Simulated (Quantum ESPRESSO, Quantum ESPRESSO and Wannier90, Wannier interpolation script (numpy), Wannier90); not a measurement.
# Spin Hall response of 2H MoS2 monolayer

Wanted: a Wannier model of 2H MoS2 monolayer with spin–orbit coupling and its spin Hall conductivity.

Method: PBE, plane waves, spinors with spin–orbit coupling; Wannier interpolation, in Quantum ESPRESSO and Wannier90.

Most raw output is cut from this account.

### Step 1. Starting point

The cell holds 3 atoms: 1 Mo and 2 S. Its edges and angles: a = 3.300 Å, b = 3.300 Å, c = 16.350 Å, α = 90.0°, β = 90.0°, γ = 120.0°. own sheet built from covalent radii, 13 A of vacuum; start for a relaxation. Vacuum lies along c.

 

### Step 2. Coarse relaxation

The built sheet is only a guess, so atoms and in-plane cell are relaxed first, cheaply: no spin–orbit coupling and a coarse mesh. The height of the cell is held.

Contents of relax.in:

```
&control
  calculation = 'vc-relax', prefix = 'w', outdir = './tmp', pseudo_dir = './pseudo', forc_conv_thr = 2e-03, etot_conv_thr = 1e-5, nstep = 45
/
&system
  ibrav = 0, nat = 3, ntyp = 2
  ecutwfc = 72
  occupations = 'smearing', smearing = 'fd', degauss = 0.003675
/
&electrons
  conv_thr = 1e-09, mixing_beta = 0.4, electron_maxstep = 100
/
&ions
/
&cell
  cell_dofree = '2Dxy', press_conv_thr = 2.0
/
CELL_PARAMETERS angstrom
 3.2996600000 0.0000000000 0.0000000000
 -1.6498300000 2.8575890000 0.0000000000
 0.0000000000 0.0000000000 16.3500000000
ATOMIC_SPECIES
 Mo 1.0 Mo.upf
 S 1.0 S.upf
ATOMIC_POSITIONS crystal
 Mo 0.0000000000 0.0000000000 0.5000000000
 S 0.3333333300 0.6666666700 0.6025848200
 S 0.3333333300 0.6666666700 0.3974151800
K_POINTS automatic
 6 6 1 0 0 0
```

Launch:

```bash
$ OMP_NUM_THREADS=1 mpirun -n 4 pw.x -nk 4 -in relax.in > relax.out
```

It took 60 s on 4 MPI ranks of Arm Neoverse V2, shared host.

Over 9 geometries the lattice constant goes from 3.300 to 3.184 Å and the thickness between the outer atoms from 3.35 to 3.13 Å; the total force ends at 0.0068 eV/Å.

### Step 3. Relaxation

A finer mesh and a tighter force limit carry the relaxation on; a new start also renews the basis for the changed cell.

Contents of relax.in:

```
&control
  calculation = 'vc-relax', prefix = 'w', outdir = './tmp', pseudo_dir = './pseudo', forc_conv_thr = 4e-04, etot_conv_thr = 1e-5, nstep = 45
/
&system
  ibrav = 0, nat = 3, ntyp = 2
  ecutwfc = 72
  occupations = 'smearing', smearing = 'fd', degauss = 0.003675
/
&electrons
  conv_thr = 1e-09, mixing_beta = 0.4, electron_maxstep = 100
/
&ions
/
&cell
  cell_dofree = '2Dxy', press_conv_thr = 0.5
/
CELL_PARAMETERS angstrom
 3.1843628455 0.0000000000 0.0000000000
 -1.5921814227 2.7577391190 0.0000000000
 0.0000000000 0.0000000000 16.3500000000
ATOMIC_SPECIES
 Mo 1.0 Mo.upf
 S 1.0 S.upf
ATOMIC_POSITIONS crystal
 Mo 0.0000000000 -0.0000000000 0.5000000000
 S 0.3333333333 0.6666666667 0.5956366324
 S 0.3333333333 0.6666666667 0.4043633676
K_POINTS automatic
 8 8 1 0 0 0
```

Elapsed: 20 s, on 4 MPI ranks.

Over 1 geometries the lattice constant goes from 3.184 to 3.184 Å and the thickness between the outer atoms from 3.13 to 3.13 Å; the total force ends at 0.012 eV/Å.

### Step 4. The state with spin–orbit coupling

A spin Hall current needs spin–orbit coupling here, so the states are spinors from the start. The run fixes the density and the energy scale for the windows of the Wannier step.

Contents of scf.in:

```
&control
  calculation = 'scf', prefix = 'w', outdir = './tmp', pseudo_dir = './pseudo'
/
&system
  ibrav = 0, nat = 3, ntyp = 2
  ecutwfc = 68
  occupations = 'smearing', smearing = 'fd', degauss = 0.003675
  nbnd = 39
  noncolin = .true., lspinorb = .true.
/
&electrons
  conv_thr = 1e-09, mixing_beta = 0.4, mixing_mode = 'plain', electron_maxstep = 100
/
CELL_PARAMETERS angstrom
 3.18436285 0.00000000 0.00000000
 -1.59218142 2.75773912 0.00000000
 0.00000000 0.00000000 16.35000000
ATOMIC_SPECIES
 Mo 1.0 Mo.upf
 S 1.0 S.upf
ATOMIC_POSITIONS crystal
 Mo 0.00000000 0.00000000 0.50000000
 S 0.33333333 0.66666667 0.59563663
 S 0.33333333 0.66666667 0.40436337
K_POINTS automatic
 8 8 1 0 0 0
```

Launch:

```bash
$ OMP_NUM_THREADS=1 mpirun -n 4 pw.x -nk 4 -in scf.in > scf.out
```

Wall time 34 s (4 MPI ranks).

This step gave:

```yaml
fermi_energy: 1.028 eV
```

The run, held to time reversal, converged; its Fermi energy lies at 1.03 eV on this program's zero.

### Step 5. States along a path

A path that lies mostly off the mesh serves as the test of the interpolation.

Contents of bands.in:

```
&control
  calculation = 'bands', prefix = 'w', outdir = './tmp', pseudo_dir = './pseudo', verbosity = 'low'
/
&system
  ibrav = 0, nat = 3, ntyp = 2
  ecutwfc = 68
  occupations = 'smearing', smearing = 'fd', degauss = 0.003675
  nbnd = 39
  noncolin = .true., lspinorb = .true.
/
&electrons
  conv_thr = 1e-09, mixing_beta = 0.4, mixing_mode = 'plain', electron_maxstep = 100, diago_full_acc = .true.
/
CELL_PARAMETERS angstrom
 3.18436285 0.00000000 0.00000000
 -1.59218142 2.75773912 0.00000000
 0.00000000 0.00000000 16.35000000
ATOMIC_SPECIES
 Mo 1.0 Mo.upf
 S 1.0 S.upf
ATOMIC_POSITIONS crystal
 Mo 0.00000000 0.00000000 0.50000000
 S 0.33333333 0.66666667 0.59563663
 S 0.33333333 0.66666667 0.40436337
K_POINTS crystal_b
4
 0.00000000 0.00000000 0.00000000 10
 0.50000000 0.00000000 0.00000000 10
 0.33333333 0.33333333 0.00000000 10
 0.00000000 0.00000000 0.00000000 10
```

Launch:

```bash
$ OMP_NUM_THREADS=1 mpirun -n 4 pw.x -nk 4 -in bands.in > bands.out
```

The job ended after 96 s (4 MPI ranks; 6.4 min of CPU time).

### Step 6. Non-self-consistent run

This interface needs every point of a uniform mesh, without symmetry, and many empty states for the outer window.

Contents of nscf.in:

```
&control
  calculation = 'nscf', prefix = 'w', outdir = './tmp', pseudo_dir = './pseudo', verbosity = 'low'
/
&system
  ibrav = 0, nat = 3, ntyp = 2
  ecutwfc = 68
  occupations = 'smearing', smearing = 'fd', degauss = 0.003675
  nbnd = 102
  noncolin = .true., lspinorb = .true.
  nosym = .true., noinv = .true.
/
&electrons
  conv_thr = 1e-09, mixing_beta = 0.4, mixing_mode = 'plain', electron_maxstep = 100, diago_full_acc = .true.
/
CELL_PARAMETERS angstrom
 3.18436285 0.00000000 0.00000000
 -1.59218142 2.75773912 0.00000000
 0.00000000 0.00000000 16.35000000
ATOMIC_SPECIES
 Mo 1.0 Mo.upf
 S 1.0 S.upf
ATOMIC_POSITIONS crystal
 Mo 0.00000000 0.00000000 0.50000000
 S 0.33333333 0.66666667 0.59563663
 S 0.33333333 0.66666667 0.40436337
K_POINTS crystal
25
 0.0000000000 0.0000000000 0.0000000000 0.04000000
 0.0000000000 0.2000000000 0.0000000000 0.04000000
 0.0000000000 0.4000000000 0.0000000000 0.04000000
 ... (the rest of the uniform mesh)
```

Launch:

```bash
$ OMP_NUM_THREADS=1 mpirun -n 4 pw.x -nk 4 -in nscf.in > nscf.out
```

Elapsed: 4.6 min, on 4 MPI ranks.

### Step 7. Overlaps, projections and spin matrices

Overlaps between neighbouring points give spreads and the position operator; the spin matrices serve the spin current.

Contents of pw2wan.in:

```
&inputpp
  outdir = './tmp', prefix = 'w', seedname = 'w'
  write_mmn = .true., write_amn = .true., write_spn = .true., spn_formatted = .true.
/
```

Launch:

```bash
$ OMP_NUM_THREADS=1 mpirun -n 4 pw2wannier90.x -in pw2wan.in > pw2wannier90.out
```

The job ended after 28 s (4 MPI ranks).

### Step 8. Subspace and localisation

Wannier90 first disentangles the subspace, then fixes the gauge.

Contents of w.win:

```
num_wann = 28
num_bands = 94
exclude_bands = 1-8
dis_win_max = 23.08
dis_froz_max = 4.97
dis_num_iter = 200
dis_conv_tol = 1e-7
dis_mix_ratio = 0.8
num_iter = 200
conv_tol = 1e-6
conv_window = 4
num_print_cycles = 50
guiding_centres = true
spinors = true
spn_formatted = true
write_u_matrices = true
begin projections
f=0.000000,0.000000,0.500000:s;d
f=0.333333,0.666667,0.595637:s;p
f=0.333333,0.666667,0.404363:s;p
end projections
begin unit_cell_cart
ang
 3.18436285 0.00000000 0.00000000
 -1.59218142 2.75773912 0.00000000
 0.00000000 0.00000000 16.35000000
end unit_cell_cart
begin atoms_frac
Mo 0.00000000 0.00000000 0.50000000
S 0.33333333 0.66666667 0.59563663
S 0.33333333 0.66666667 0.40436337
end atoms_frac
mp_grid = 5 5 1
begin kpoints
 0.0000000000 0.0000000000 0.0000000000
 0.0000000000 0.2000000000 0.0000000000
 0.0000000000 0.4000000000 0.0000000000
 ... (the rest of the uniform mesh)
end kpoints
```

Launch:

```bash
$ OMP_NUM_THREADS=1 mpirun -n 4 wannier90.x w > wannier90.out
```

This step gave:

```yaml
gauge_invariant_spread: 29.42 Å²
diagonal_spread: 13.18 Å²
off_diagonal_spread: 5.206 Å²
total_spread: 47.80 Å²
```

### Step 9. Check of the interpolation

Before any sum the model is held against the path.

Contents of w.win:

```
(the same file with)
geninterp = true
```

Launch:

```bash
$ OMP_NUM_THREADS=1 postw90.x w > geninterp.out
```

Wannier model against the run's bands. The electronic bands at the labelled points (eV, zero at the Fermi level; # counts the bands kept):

```tsv
point	#11	#12	#13	#14	#15	#16	#17	#18
Γ	-2.38	-2.38	-0.92	-0.92	1.80	1.80	1.88	1.88
halfway	-2.26	-2.26	-1.63	-1.63	1.19	1.19	1.45	1.45
M	-1.90	-1.90	-1.72	-1.72	1.28	1.28	1.85	1.85
halfway	-2.79	-2.78	-1.48	-1.35	1.10	1.14	2.13	2.28
K	-3.09	-3.05	0.47	0.47	2.07	2.10	2.33	2.35
halfway	-1.98	-1.94	-1.80	-1.73	0.80	0.86	1.59	1.61
Γ	-2.38	-2.38	-0.92	-0.92	1.80	1.80	1.88	1.88
```

The same for DFT:

```tsv
point	#11	#12	#13	#14	#15	#16	#17	#18
Γ	-2.38	-2.38	-0.92	-0.92	1.80	1.80	1.88	1.88
M	-1.90	-1.90	-1.54	-1.54	1.31	1.31	1.83	1.83
K	-3.08	-3.05	-1.01	-0.86	0.74	0.75	2.12	2.16
Γ	-2.38	-2.38	-0.92	-0.92	1.80	1.80	1.88	1.88
```

Numbers from this step:

```yaml
miss_along_the_path_near_the_fermi_energy_r_m_s: 0.178 eV
miss_along_the_path_near_the_fermi_energy_largest: 1.479 eV
```

### Step 10. Sums over the zone

Now the model is summed over the zone. Several meshes show the convergence; the finer ones use the symmetry of the state to skip equivalent points.

A script takes Wannier90's subspace and gauge as they are, with no iterations of its own, and reads the exact spin matrices. Pairs of states closer than 0.02 eV are damped in the spin and orbital sums (the key broadening serves the optics alone). Meshes are rounded to multiples of the Wannier mesh, and the results are averaged over the point group, which imposes its zeros and equalities. The cell holds 16.4 Å along the normal, vacuum included. Logs give S/cm of that cell; tables and results give the sheet's conductance, and components with a current or field along the normal have no meaning.

Contents of berry.in:

```
seed = w
model = wannier90
reduce_mesh = true
fermi_energy = 1.05356
temperature = 100
threads = 4
meshes = 60 60 1  125 125 1  190 190 1
outer_window = -14.14 23.08
frozen_window = -14.14 4.97
broadening = 0.1
plane = -0.5 -0.5 -0.0  1 0 0  0 1 0
plane_points = 61
filled_bands = 18
```

Launch:

```bash
$ python berry.py berry.in
```

Elapsed: 6 s, on 4 threads; peak memory 0.19 GiB.

The model misses the run's bands near the Fermi energy by more than 50 meV r.m.s. or 400 meV, so its sums are not taken as properties.

Numbers from this step:

* least singular value of the projections: 0.04976
* miss along the path near the Fermi energy, r.m.s.: 0.178 eV
* miss along the path near the Fermi energy, largest: 1.479 eV

### Step 11. Spin Hall conductivity by postw90

postw90 gives one component by its own formula, as a check of size and sign.

Contents of w.win:

```
(the same file with)
berry = true
berry_task = shc
shc_method = qiao
berry_kmesh = 55 55 1
shc_alpha = 1
shc_beta = 2
shc_gamma = 3
kubo_adpt_smr = false
kubo_smr_fixed_en_width = 0.02
fermi_energy_min = 0.0536
fermi_energy_max = 2.0536
fermi_energy_step = 0.1
```

Launch:

```bash
$ OMP_NUM_THREADS=1 mpirun -n 4 postw90.x w > shc.out
```

T = 0 K, mesh [55, 55, 1]. The spin Hall conductivity, z:xy by shift of the Fermi energy, zero at the Fermi energy typed for the model:

```tsv
shift of the Fermi energy (eV)	spin Hall conductivity, z:xy ((hbar/e) e²/h)
-1.000	0.005
-0.900	0.002
-0.800	0
-0.700	0.007
-0.600	-0.004
-0.500	0
-0.400	-0.007
-0.300	0.017
-0.200	-0.01
-0.100	0.003
0.000	-0.011
0.100	0.006
0.200	-0.005
0.300	0
0.400	0.006
0.500	0.01
0.600	0.01
0.700	0.01
0.800	0.01
0.900	-0.005
1.000	-0.007
```

The scan is centred on the Fermi energy typed for the model. At zero temperature and on this coarse mesh it is a rough check.

### Step 12. Outcome

| Quantity | Value |
| --- | --- |
| Hall conductivities | none obtained |

**Reading.** No Hall value is taken from this chain: the model missed its limits, as told above.

[Logs and program files are shortened in this print: banners, set-up blocks, solver, clock and traceback lines can be left out without a mark of their own.]

[Logs are printed without paths, hosts, clocks, repeated set-up lines and the standing remarks that a program may print on its own settings, such as how far it seeks lower states.]

[Hosts, paths, dates, database ids (printed as entryN), source tags and the programs' standing remarks are cut or masked in the printed files.]

[Where a cell is said to come from a database of computed structures, the database is the Materials Project.]

[Lattice constants of own cells that a recipe calls measured were typed without a cited source.]

[This study's Quantum ESPRESSO runs used version 7.5.]
